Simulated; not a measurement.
# SbAs (model cell, started as layered BN type), mode at q = (0.333, 0.333, 0) of 88.0i cm⁻¹, pattern of space group no. 176: energy from the parent against largest atomic shift, fitted and tested on a withheld row

System: SbAs (model cell, started as layered BN type), mode at q = (0.333, 0.333, 0) of 88.0i cm⁻¹, pattern of space group no. 176, 6 Sb and 6 As in the cell. Cell as run: a = 5.773, b = 8.339, c = 8.339 Å, angles 60.0, 90.0, 90.0°, 12 atoms. From the study “SbAs (model cell, started as layered BN type): following an unstable mode”.

Method: DFT LDA, scalar-relativistic, plane waves, PAW. Settings shared by all rows: cutoff 420 eV, Methfessel-Paxton occupations, smearing width 0.2 eV. Each path keeps the symmetry of its pattern, so a lower phase may lie along a pattern not tried. Spin-orbit coupling is left out, which can matter for the heavy elements here. A phonon run warned that its eigensolver left some bands unconverged in a pass. The starting cell was built on a prototype and not taken from a measurement, so the phase need not exist.

Computed values, one withheld:

| largest atomic shift (Å) | energy from the parent (meV/atom) |
| --- | --- |
| 0 | 0.00 |
| 0.04 | -0.90 |
| 0.08 | ? |
| 0.14 | -6.62 |
| 0.22 | -3.58 |
| 0.32 | 28.87 |

**Question.** What energy from the parent should the row at largest atomic shift = 0.08 Å hold? Fit a suitable law to the other rows.

**Law.** Measured from the parent, where it is zero, the energy is expanded in even powers of the amplitude, as for a mode whose two signs are alike. In symbols, E = c2 u² + c4 u⁴ + c6 u⁶, with energy from the parent in meV/atom.

**Fit.** Least squares on 4 rows gives c2 = -547.66, c4 = 11299.4 and c6 = -31230.1.

| largest atomic shift (Å) | computed | fit | computed − fit |
| --- | --- | --- | --- |
| 0.04 | -0.90 | -0.847 | -0.053 |
| 0.14 | -6.62 | -6.629 | 0.009 |
| 0.22 | -3.58 | -3.578 | -0.002 |
| 0.32 | 28.87 | 28.869 | 0.001 |

The quadratic term is negative, so the parent is unstable along this mode; the fit's minimum lies at u = 0.165 Å, 7.17 meV/atom down.

**Prediction.** At largest atomic shift = 0.08 Å the law predicts -3.050 meV/atom. The computed value is -3.13 meV/atom, 0.080 below the prediction. The row lies between fitted rows, so this is an interpolation.

Wall times in the study that this comes from, which may hold more runs than are used here (LDA, SbAs, cutoff 420 eV), all on 4 threads of Intel Xeon 6975P-C (Granite Rapids), shared host:

| run | atoms | k-mesh | q-mesh | runs | wall time |
| --- | --- | --- | --- | --- | --- |
| SCF | 4 | 6×6×4 | – | 1 | 0.77 s |
| cell relaxation | 4 | 12×12×6 | – | 3 | 7.8 to 22 s each |
| DFPT phonons | 4 | 12×12×6 | – | 1 | 45 s |
| DFPT phonons | 4 | 12×12×6 | 3×3×2 | 1 | 6 min |
| SCF | 4 | 12×12×6 | – | 5 | 1.9 to 3 s each |
| cell relaxation | 4 | 12×12×8 | – | 1 | 16 s |
| DFPT phonons | 4 | 12×12×8 | – | 1 | 90 s |
| SCF | 12 | 6×6×6 | – | 8 | 6.7 to 21 s each |

[Hosts, paths, dates, database ids (printed as entryN), source tags and the programs' standing remarks are cut or masked in the printed files.]
